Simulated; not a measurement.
# Ta wire along [110], 9 atoms a period: bands by functional and under strain, part 2 of 4

Wanted: the relaxed geometry and the bands of the Ta wire along [110], 9 atoms a period.

DFT PBE, plane waves, PAW; relaxation of a wire's period (the session's first sound run).

So far. Step 2 (Relaxing the period): The cell's length comes to 4.630 Å with spin left out.

### Step 3. The perfect wire

This step: DFT PBE, plane waves, PAW; channels and complex bands of a perfect wire.

At the relaxed period the Bloch states of the perfect wire are found at each energy: those that move forward count the open channels, and those that decay describe how a disturbance dies away inside the wire itself. An energy step of 0.035 eV is under the 0.039 eV that the program asks for its thermal average at 300 K.

File input.yaml:

```yaml
crystal:
  lattice:
    - [10.12, 0.0, 0.0]
    - [0.0, 11.495, 0.0]
    - [0.0, 0.0, 4.6302978001]
  atoms:
    - { symbol: Ta, position: [0.367189727, 0.300101258, 0.0] }
    - { symbol: Ta, position: [0.5, 0.500008222, 0.0] }
    - { symbol: Ta, position: [0.632810273, 0.300101258, 0.0] }
    - { symbol: Ta, position: [0.350730429, 0.500008222, 0.5] }
    - { symbol: Ta, position: [0.5, 0.30773392, 0.5] }
    - { symbol: Ta, position: [0.5, 0.692282524, 0.5] }
    - { symbol: Ta, position: [0.649269571, 0.500008222, 0.5] }
    - { symbol: Ta, position: [0.367189727, 0.699915186, 0.0] }
    - { symbol: Ta, position: [0.632810273, 0.699915186, 0.0] }
kpoints:
  mp_grid: { grid: [1, 1, 18] }
  band_path: { path: ["Γ", Z], npoints: 50 }
scf:
  occupations: { method: fermi_dirac, width: 0.05 }
hamiltonian:
  xc: pbe
output:
  transmission:
    e_range: [-2, 2]
    de: 0.035
    kmesh: [1, 1]
    reduced_basis: true
    leads: [[0, 0]]
  dos: { e_range: [-5, 4] }
  write_potential: true
  write_density: true
  volumetric_format: npy
  elf: true
```

Started as:

```sh
$ dft run input.yaml --threads 8 --pin off --max-ram 16384MiB --backend cpu --events-out ev --progress --plain --runs-dir out
```

Numbers of over 12 decimals in the logs are rounded to 6 here.

Output:

```text
[...]
Crystal: 9 atoms, lattice volume = 538.640 Å³
Basis set: ecut = 420 eV, 10533 PW (Γ)
Bands: 71, of which v1, the nominal top of the filled ones, is band 59 counted from 1 (58 counted from 0)
Symmetry: 8 space group operations
[...]
k-points: 10 of 18
[...]
SCF iter   1: F=—  HF=-89373.611343 eV  |F-HF|=—  |Δ(HF+E_count)|=         —  Δρ=5.67e-3  dr2=2.58e-1  ethr=1.77e-3  ⟨swp⟩=11.4  Hψ=3355  notcnv=0
[...]
SCF iter   9: F=-89373.589833 eV  HF=-89373.589833 eV  |F-HF|=1.34e-8  |Δ(HF+E_count)|=   2.71e-7  Δρ=1.93e-6  dr2=6.12e-8  ethr=8.55e-11  ⟨swp⟩=8.5  Hψ=2158  notcnv=0
SCF 1 converged in 9 iterations: F = -89373.589833 eV  dr2 = 6.12e-8
[...]
NSCF: frozen V_eff on 51 k-points
transmission: 6 of 36 steps passed
transmission: 12 of 36 steps passed
[...]
transmission: 36 of 36 steps passed
WARN: The output density's exchange-correlation potential varies sharply where the density is thin. Do not read a vacuum level from v_tot or v_xc, or from such a field of the output density. On a cell that repeats whose density bears no net charge and no dipole along the vacuum's axis use v_es (v_loc + v_h of the components); under efield.dipole_correction with no amplitude use v_es + v_field, which holds any externa [...]
SCF converged after 9 iterations
Free energy (F): -89373.589833 eV
[...]
Internal energy: -89373.502919 eV  (E = F + TS)
E sigma→0 (E₀):  -89373.546376 eV
Entropy (-TS):   -0.086914 eV (-9.657 meV/atom)
Fermi energy:    3.419849 eV
[...]
--- Band table (eV; the first three rows and the last of 10) ---
  k-point 0: bands = [... 55 lower, 2.8953, 3.0704, 3.3055, 3.5362, 3.5478, 3.7663, 3.8214, 4.0701, ... 8 higher]
  k-point 1: bands = [... 55 lower, 2.9545, 3.0600, 3.2810, 3.4121, 3.5884, 3.7540, 3.9773, 4.0874, ... 8 higher]
  k-point 2: bands = [... 55 lower, 2.9999, 3.1161, 3.2192, 3.2708, 3.6937, 3.7201, 4.1021, 4.2316, ... 8 higher]
  k-point 9: bands = [... 55 lower, 2.4600, 2.5997, 2.6590, 3.4144, 3.5185, 3.9082, 4.0855, 4.1281, ... 8 higher]
--- Transmission ---
  basis      : 1015 plane waves across, 6 finite elements along
  points     : 1, standing for a mesh of 1 x 1
  filling    : by the input's occupations and mesh, since the crystals that have channels conduct as metals do. If one of these is a semiconductor, that mesh has misplaced its level
  energies   : 115 from -2.000000 to 1.990000 eV about the Fermi level, 0.035000 eV apart; the leads are filled to 0.000000 eV, and channels, transmission and decay are at -0.005000 eV
  crystal 0  : Ta9, at the sites [0, 0], period 4.6303 Å: whole cells are its period
    offset         : up to 0.0000 Å between an atom of the period and one for which it stands
    filled         : 2.5 meV under the level at which it is neutral
    channels       : 5.000000e0 a spin
    conductance    : 3.0820e14 S/m² at 300 K; may be off by some 0.0 % by where its bands' edges are placed, 0.3 % from the distance to neutral
```

Run time: 3 min. Hardware: 8 threads of Intel Xeon Platinum 8559C (Emerald Rapids), shared host; peak memory 4.3 GiB; 20 min of CPU time.

Numbers from this step:

| Quantity | Value |
| --- | --- |
| energy at zero smearing | -89373.5464 eV |
| channels at the energy nearest the Fermi level, one spin | 5 |
| conductance of the lead as this run defines it | 4.627 G₀ |
| band gap | 0 eV |

Table of open channels of the lead, one spin by energy, zero at the Fermi level:

energy (eV), open channels of the lead, one spin and a bar from the least value:
```
   -2.000       2.00 #####
   -1.790       4.00 ###############
   -1.615       2.00 #####
   -1.405       3.00 ##########
   -1.195       7.00 ##############################
   -0.985       5.00 ####################
   -0.810       7.00 ##############################
   -0.600       3.00 ##########
   -0.390       4.00 ###############
   -0.215       5.00 ####################
   -0.005       5.00 ####################
    0.205       4.00 ###############
    0.415       4.00 ###############
    0.590       1.00 
    0.800       4.00 ###############
    1.010       5.00 ####################
    1.185       7.00 ##############################
    1.395       6.00 #########################
    1.605       7.00 ##############################
    1.815       1.00
```

The slowest values at each energy, most degenerate partners merged, listed up to 1.5 1/Å. The Im kz of the slowest decaying states by energy, zero at the Fermi level:

| energy (eV) | decay 1 (Å⁻¹) | decay 2 (Å⁻¹) | decay 3 (Å⁻¹) | decay 4 (Å⁻¹) |
| --- | --- | --- | --- | --- |
| -2.0000 | 0.0152 | 0.0585 | 0.104 | 0.178 |
| -1.7550 | 0.0775 | 0.103 | 0.115 | 0.142 |
| -1.5100 | 0.0409 | 0.0795 | 0.0868 | 0.109 |
| -1.2650 | 0.0350 | 0.0451 | 0.0982 | 0.121 |
| -0.9850 | 0.0116 | 0.0624 | 0.132 | 0.141 |
| -0.7400 | 0.007 | 0.0149 | 0.164 | 0.175 |
| -0.4950 | 0.0546 | 0.117 | 0.146 | 0.188 |
| -0.2500 | 0.106 | 0.140 | 0.164 | 0.189 |
| -0.0050 | 0.0601 | 0.0979 | 0.0991 | 0.180 |
| 0.2400 | 0.0410 | 0.0557 | 0.116 | 0.152 |
| 0.4850 | 0.0289 | 0.0489 | 0.0887 | 0.0989 |
| 0.7650 | 0.0809 | 0.107 | 0.144 | 0.177 |
| 1.0100 | 0.0178 | 0.0303 | 0.0785 | 0.0934 |
| 1.2550 | 0.0332 | 0.110 | 0.115 | 0.120 |
| 1.5000 | 0.0790 | 0.0814 | 0.101 | 0.142 |
| 1.7450 | 0.0422 | 0.0785 | 0.0812 | 0.0820 |

Electronic bands along the path, in eV, zero at the Fermi level:

| point | band 55 | band 56 | band 57 | band 58 | band 59 | band 60 | band 61 | band 62 |
| --- | --- | --- | --- | --- | --- | --- | --- | --- |
| Γ | -0.74 | -0.52 | -0.35 | -0.11 | 0.12 | 0.13 | 0.35 | 0.40 |
| halfway | -0.75 | -0.74 | -0.22 | -0.14 | 0.05 | 0.19 | 0.40 | 0.76 |
| Z | -1.01 | -0.96 | -0.82 | -0.76 | -0.01 | 0.10 | 0.49 | 0.67 |

Valence density in the ca plane at fractional y = 0.300, with atoms of Ta within 0.2 Å of it. It is the smooth field of the valence electrons, not physical close to the nuclei.

Values in e/Å³, 24 rows by 14 columns, each cell a mean:
```
0.0 0.0 0.0 0.0 0.0 0.0 0.0 0.0 0.0 0.0 0.0 0.0 0.0 0.0
0.0 0.0 0.0 0.0 0.0 0.0 0.0 0.0 0.0 0.0 0.0 0.0 0.0 0.0
0.0 0.0 0.0 0.0 0.0 0.0 0.0 0.0 0.0 0.0 0.0 0.0 0.0 0.0
0.0 0.0 0.0 0.0 0.0 0.0 0.0 0.0 0.0 0.0 0.0 0.0 0.0 0.0
0.0 0.0 0.0 0.0 0.0 0.0 0.0 0.0 0.0 0.0 0.0 0.0 0.0 0.0
0.2 0.1 0.1 0.1 0.0 0.0 0.0 0.0 0.0 0.0 0.1 0.1 0.1 0.2
1.3 0.8 0.3 0.1 0.1 0.1 0.1 0.1 0.1 0.1 0.1 0.2 0.5 1.0
4.0 3.1 1.4 0.3 0.2 0.1 0.1 0.1 0.1 0.1 0.2 0.6 2.1 3.7
3.8 4.2 2.3 0.6 0.3 0.2 0.2 0.2 0.2 0.2 0.3 1.1 3.2 4.3
4.0 3.3 1.6 0.5 0.4 0.5 0.7 0.9 0.6 0.4 0.4 0.8 2.3 3.8
1.7 1.2 0.6 0.4 0.6 1.7 3.1 3.5 2.6 1.2 0.5 0.5 0.8 1.4
0.5 0.5 0.4 0.4 1.0 3.1 4.3 4.0 4.1 2.2 0.6 0.4 0.4 0.5
0.8 0.6 0.5 0.4 0.9 2.6 4.1 4.2 3.7 1.8 0.5 0.4 0.5 0.7
3.0 2.2 1.0 0.4 0.5 1.0 1.8 2.1 1.5 0.7 0.4 0.6 1.4 2.6
4.0 4.0 2.1 0.5 0.3 0.3 0.3 0.4 0.3 0.3 0.4 1.0 3.0 4.2
4.2 4.0 2.0 0.5 0.2 0.2 0.1 0.1 0.2 0.2 0.3 0.9 2.9 4.3
2.8 1.9 0.8 0.2 0.1 0.1 0.1 0.1 0.1 0.1 0.2 0.4 1.2 2.4
0.5 0.3 0.2 0.1 0.1 0.1 0.0 0.0 0.0 0.1 0.1 0.1 0.2 0.4
0.1 0.1 0.1 0.0 0.0 0.0 0.0 0.0 0.0 0.0 0.0 0.0 0.1 0.1
0.0 0.0 0.0 0.0 0.0 0.0 0.0 0.0 0.0 0.0 0.0 0.0 0.0 0.0
0.0 0.0 0.0 0.0 0.0 0.0 0.0 0.0 0.0 0.0 0.0 0.0 0.0 0.0
0.0 0.0 0.0 0.0 0.0 0.0 0.0 0.0 0.0 0.0 0.0 0.0 0.0 0.0
0.0 0.0 0.0 0.0 0.0 0.0 0.0 0.0 0.0 0.0 0.0 0.0 0.0 0.0
0.0 0.0 0.0 0.0 0.0 0.0 0.0 0.0 0.0 0.0 0.0 0.0 0.0 0.0
```
Columns run along c (4.6 Å), rows up along a (10.1 Å). Atoms in or near the plane, at fractional coordinates: Ta at (0.00, 0.37), Ta at (0.00, 0.63), Ta at (0.50, 0.50).

Electrostatic potential energy in the ca plane at fractional y = 0.300, with atoms of Ta within 0.2 Å of it. With pseudopotentials it is smooth inside the atoms' cores, unlike the true potential.

Ten even steps from '_' (-66 eV) to '@' (7 eV), each cell a mean:
```
@@@@@@@@@@@@@@@@@@@@@@@@@@@@
@@@@@@@@@@@@@@@@@@@@@@@@@@@@
@@@@@@@@@@@@@@@@@@@@@@@@@@@@
@@@@@@@@@@@@@@@@@@@@@@@@@@@@
@@@@@@@@@@@@@@@@@@@@@@@@@@@@
%%%%@@@@@@@@@@@@@@@@@@@@@@%%
****%%@@@@@@@@@@@@@@@@%%##**
..--**%%@@@@@@@@@@@@@@##++::
____==##@@@@@@@@@@@@%%**--__
__::++%%%%%%######%%%%##==..
++**##%%##++--::==**%%%%##**
%%%%@@%%**--____..++##@@@@%%
##%%%%%%##==..__::++%%%%%%##
--==**%%%%**++==**##%%##**==
__..++##%%%%%%%%%%@@%%**--__
__..++##@@@@@@@@@@@@%%**--__
--++##%%@@@@@@@@@@@@@@%%**==
##%%%%@@@@@@@@@@@@@@@@@@%%##
@@@@@@@@@@@@@@@@@@@@@@@@@@@@
@@@@@@@@@@@@@@@@@@@@@@@@@@@@
@@@@@@@@@@@@@@@@@@@@@@@@@@@@
@@@@@@@@@@@@@@@@@@@@@@@@@@@@
@@@@@@@@@@@@@@@@@@@@@@@@@@@@
@@@@@@@@@@@@@@@@@@@@@@@@@@@@
```
Columns run along c (4.6 Å; values clipped at the 3rd and 97th percentile), rows up along a (10.1 Å). Atoms in or near the plane, at fractional coordinates: Ta at (0.00, 0.37), Ta at (0.00, 0.63), Ta at (0.50, 0.50).

ELF in the ca plane at fractional y = 0.300, with atoms of Ta within 0.2 Å of it. It is the smooth field of the valence electrons, not physical close to the nuclei.

Values, 24 rows by 14 columns, each cell a mean:
```
0.01 0.01 0.01 0.01 0.00 0.00 0.00 0.00 0.00 0.00 0.01 0.01 0.01 0.01
0.04 0.04 0.03 0.03 0.03 0.02 0.02 0.02 0.02 0.02 0.03 0.03 0.04 0.04
0.11 0.10 0.09 0.08 0.08 0.08 0.08 0.08 0.08 0.08 0.08 0.09 0.10 0.10
0.16 0.16 0.15 0.15 0.16 0.17 0.18 0.18 0.18 0.16 0.15 0.15 0.15 0.16
0.18 0.17 0.17 0.19 0.23 0.27 0.30 0.31 0.29 0.25 0.21 0.18 0.17 0.17
0.20 0.17 0.15 0.19 0.28 0.36 0.41 0.42 0.40 0.33 0.24 0.17 0.16 0.18
0.56 0.44 0.24 0.18 0.31 0.44 0.48 0.48 0.47 0.40 0.24 0.18 0.31 0.51
0.62 0.70 0.53 0.23 0.34 0.47 0.46 0.44 0.47 0.44 0.26 0.33 0.63 0.68
0.14 0.56 0.63 0.30 0.36 0.38 0.27 0.24 0.32 0.40 0.30 0.43 0.67 0.37
0.53 0.63 0.49 0.27 0.31 0.28 0.30 0.32 0.29 0.29 0.30 0.33 0.58 0.61
0.48 0.40 0.32 0.31 0.30 0.54 0.66 0.64 0.64 0.43 0.28 0.32 0.35 0.44
0.34 0.42 0.51 0.37 0.38 0.66 0.44 0.24 0.59 0.59 0.29 0.47 0.49 0.38
0.34 0.36 0.41 0.35 0.35 0.64 0.58 0.45 0.65 0.54 0.29 0.41 0.39 0.35
0.61 0.55 0.36 0.28 0.29 0.39 0.54 0.56 0.49 0.33 0.29 0.29 0.44 0.59
0.28 0.59 0.58 0.29 0.34 0.30 0.21 0.20 0.24 0.34 0.30 0.39 0.65 0.46
0.31 0.62 0.62 0.28 0.36 0.44 0.37 0.34 0.41 0.43 0.28 0.41 0.68 0.49
0.71 0.64 0.39 0.20 0.32 0.46 0.49 0.48 0.49 0.42 0.25 0.24 0.51 0.69
0.34 0.26 0.17 0.18 0.29 0.41 0.46 0.46 0.44 0.37 0.24 0.16 0.19 0.30
0.17 0.16 0.16 0.19 0.26 0.32 0.36 0.37 0.35 0.30 0.23 0.18 0.16 0.17
0.18 0.17 0.17 0.17 0.20 0.22 0.24 0.25 0.24 0.21 0.18 0.17 0.17 0.17
0.14 0.13 0.12 0.12 0.12 0.12 0.13 0.13 0.13 0.12 0.12 0.12 0.13 0.14
0.07 0.07 0.06 0.06 0.05 0.05 0.05 0.05 0.05 0.05 0.05 0.06 0.07 0.07
0.02 0.02 0.02 0.01 0.01 0.01 0.01 0.01 0.01 0.01 0.01 0.01 0.02 0.02
0.00 0.00 0.00 0.00 0.00 0.00 0.00 0.00 0.00 0.00 0.00 0.00 0.00 0.00
```
Columns run along c (4.6 Å), rows up along a (10.1 Å). Atoms in or near the plane, at fractional coordinates: Ta at (0.00, 0.37), Ta at (0.00, 0.63), Ta at (0.50, 0.50).

By hand: the program gives 3.0820 × 10^14 S/m² over the cell's cross-section of 116.33 Å² = 1.163 × 10^-18 m², so one cell conducts 3.585 × 10^-4 S. Divided by G0 = 2e²/h = 7.748 × 10^-5 S this is 4.63 G0, a resistance of 2.79 kΩ.

At the computed energy nearest the Fermi level there are 5 channels a spin, and the thermal average gives 4.63 G₀.

### Step 4. Levels at the same atoms, level LDA, cutoff 420 eV

This step: DFT LDA, plane waves, PAW; bands of a perfect wire at the PBE geometry.

The atoms stay at the PBE geometry and the functional changes. At fixed atoms LDA and the gradient-corrected functionals usually give like bands; this run checks that. Against the first PBE run of this kind, the mesh along the wire has 13 points against 18.

input.yaml, the sections that differ from step 3:

```yaml
kpoints:
  mp_grid: { grid: [1, 1, 13] }
  band_path: { path: ["Γ", Z], npoints: 50 }
hamiltonian:
  xc: lda
# crystal, scf: as in step 3
# output: removed
```

Output:

```text
[...]
Crystal: 9 atoms, lattice volume = 538.640 Å³
Basis set: ecut = 420 eV, 10533 PW (Γ)
Bands: 71, of which v1, the nominal top of the filled ones, is band 59 counted from 1 (58 counted from 0)
Symmetry: 8 space group operations
[...]
k-points: 7 of 13
[...]
SCF iter   1: F=—  HF=-87124.936559 eV  |F-HF|=—  |Δ(HF+E_count)|=         —  Δρ=6.74e-3  dr2=4.60e-1  ethr=1.77e-3  ⟨swp⟩=10.9  Hψ=2381  notcnv=0
[...]
SCF iter   9: F=-87124.848075 eV  HF=-87124.848075 eV  |F-HF|=1.16e-8  |Δ(HF+E_count)|=   8.38e-8  Δρ=1.81e-6  dr2=4.98e-8  ethr=8.55e-11  ⟨swp⟩=9.7  Hψ=1681  notcnv=0
SCF 1 converged in 9 iterations: F = -87124.848075 eV  dr2 = 4.98e-8
[...]
SCF converged after 9 iterations
Free energy (F): -87124.848075 eV
[...]
Internal energy: -87124.763259 eV  (E = F + TS)
E sigma→0 (E₀):  -87124.805667 eV
Entropy (-TS):   -0.084816 eV (-9.424 meV/atom)
Fermi energy:    3.125310 eV
[...]
--- Band table (eV; the first three rows and the last of 7) ---
  k-point 0: bands = [... 55 lower, 2.6091, 2.7694, 3.0041, 3.2275, 3.2530, 3.4542, 3.5039, 3.7470, ... 8 higher]
  k-point 1: bands = [... 55 lower, 2.7230, 2.7369, 2.9742, 3.0340, 3.3185, 3.4328, 3.7615, 3.7708, ... 8 higher]
  k-point 2: bands = [... 55 lower, 2.6037, 2.7920, 2.9725, 3.0097, 3.3984, 3.4409, 3.8060, 4.1089, ... 8 higher]
  k-point 6: bands = [... 55 lower, 2.2510, 2.3557, 2.4230, 3.1585, 3.2486, 3.6131, 3.7654, 3.8190, ... 8 higher]
```

It took 5.3 s on 8 threads; peak memory 2.1 GiB.

This step gave:

```
energy at zero smearing : -87124.8057 eV
```

Electronic bands along the path, in eV, zero at the Fermi level:

| point | band 55 | band 56 | band 57 | band 58 | band 59 | band 60 | band 61 | band 62 |
| --- | --- | --- | --- | --- | --- | --- | --- | --- |
| Γ | -0.72 | -0.52 | -0.36 | -0.12 | 0.10 | 0.13 | 0.33 | 0.38 |
| halfway | -0.75 | -0.75 | -0.21 | -0.14 | 0.05 | 0.19 | 0.42 | 0.76 |
| Z | -1.00 | -0.92 | -0.82 | -0.74 | 0.01 | 0.13 | 0.48 | 0.64 |

Bands cross the Fermi level, as under PBE at the relaxed period.

### Step 5. Another level of theory, level PBEsol, cutoff 420 eV

This step: DFT PBEsol, plane waves, PAW; bands of a perfect wire at the PBE geometry.

The atoms stay at the PBE geometry and the functional changes. At fixed atoms LDA and the gradient-corrected functionals usually give like bands; this run checks that. Against the first PBE run of this kind, the mesh along the wire has 13 points against 18.

Changes to input.yaml since step 4:

```diff
@@ -21,2 +21,2 @@
 hamiltonian:
-  xc: lda
+  xc: pbesol
```

Output:

```text
[...]
Crystal: 9 atoms, lattice volume = 538.640 Å³
Basis set: ecut = 420 eV, 10533 PW (Γ)
Bands: 71, of which v1, the nominal top of the filled ones, is band 59 counted from 1 (58 counted from 0)
Symmetry: 8 space group operations
[...]
k-points: 7 of 13
[...]
--- Band table (eV; the first three rows and the last of 7) ---
  k-point 0: bands = [... 55 lower, 2.7956, 2.9708, 3.2066, 3.4403, 3.4491, 3.6601, 3.7133, 3.9622, ... 8 higher]
  k-point 1: bands = [... 55 lower, 2.9078, 2.9443, 3.1695, 3.2355, 3.5305, 3.6381, 3.9657, 3.9880, ... 8 higher]
  k-point 2: bands = [... 55 lower, 2.8120, 2.9966, 3.1601, 3.2014, 3.5959, 3.6532, 4.0253, 4.2947, ... 8 higher]
  k-point 6: bands = [... 55 lower, 2.4268, 2.5426, 2.5984, 3.3358, 3.4168, 3.8105, 3.9809, 4.0139, ... 8 higher]
[key lines of the parts left out:]
SCF converged after 10 iterations
Free energy (F): -88240.351160 eV
Fermi energy:    3.312503 eV
```

Elapsed: 5.5 s, on 8 threads; peak memory 2.1 GiB; 40 s of CPU time.

The electronic bands at the labelled points (eV, zero at the Fermi level):

| point | band 55 | band 56 | band 57 | band 58 | band 59 | band 60 | band 61 | band 62 |
| --- | --- | --- | --- | --- | --- | --- | --- | --- |
| Γ | -0.73 | -0.52 | -0.34 | -0.11 | 0.13 | 0.14 | 0.35 | 0.40 |
| halfway | -0.75 | -0.74 | -0.21 | -0.13 | 0.06 | 0.20 | 0.41 | 0.77 |
| Z | -1.00 | -0.95 | -0.81 | -0.75 | 0.00 | 0.11 | 0.49 | 0.67 |

Bands cross the Fermi level, as under PBE at the relaxed period.

### Step 6. Another level of theory, level r2SCAN, cutoff 500 eV

This step: DFT r2SCAN, plane waves, PAW; bands of a perfect wire at the PBE geometry.

The atoms stay at the PBE geometry and the functional changes. r2SCAN also reads the kinetic-energy density; it often gives larger moments and wider gaps than PBE, at a higher cost. Against the first PBE run of this kind, the cutoff is 500 eV against 420 and the mesh along the wire has 13 points against 18.

Changes to input.yaml since step 5:

```diff
@@ -21,2 +21,2 @@
 hamiltonian:
-  xc: pbesol
+  xc: r2scan
```

Output:

```text
[...]
Crystal: 9 atoms, lattice volume = 538.640 Å³
Basis set: ecut = 500 eV, 13693 PW (Γ), exchange–correlation on 300×360×144 points (64 copies of the dense FFT grid, shifted against one another)
Bands: 71, of which v1, the nominal top of the filled ones, is band 59 counted from 1 (58 counted from 0)
Symmetry: 8 space group operations
[...]
k-points: 7 of 13
[...]
--- Band table (eV; the first three rows and the last of 7) ---
  k-point 0: bands = [... 55 lower, 2.8316, 3.0326, 3.2783, 3.5043, 3.5705, 3.7539, 3.8288, 4.1550, ... 8 higher]
  k-point 1: bands = [... 55 lower, 2.9416, 3.0205, 3.2408, 3.2970, 3.6645, 3.7308, 4.0779, 4.1777, ... 8 higher]
  k-point 2: bands = [... 55 lower, 2.8989, 3.0593, 3.2001, 3.2712, 3.6749, 3.8018, 4.2153, 4.3925, ... 8 higher]
  k-point 6: bands = [... 55 lower, 2.4243, 2.5844, 2.6230, 3.3918, 3.4280, 3.9402, 4.1342, 4.1590, ... 8 higher]
[key lines of the parts left out:]
SCF converged after 10 iterations
Free energy (F): -89480.956042 eV
Fermi energy:    3.369851 eV
```

Run time: 11 s. Hardware: 8 threads; peak memory 3.3 GiB.

Bands cross the Fermi level, as under PBE at the relaxed period.

(Part 2 of 4 ends here.)

[Logs are printed without paths, hosts, clocks, repeated set-up lines and the standing remarks that a program may print on its own settings, such as how far it seeks lower states.]

[Hosts, paths, dates, database ids (printed as entryN), source tags and the programs' standing remarks are cut or masked in the printed files.]
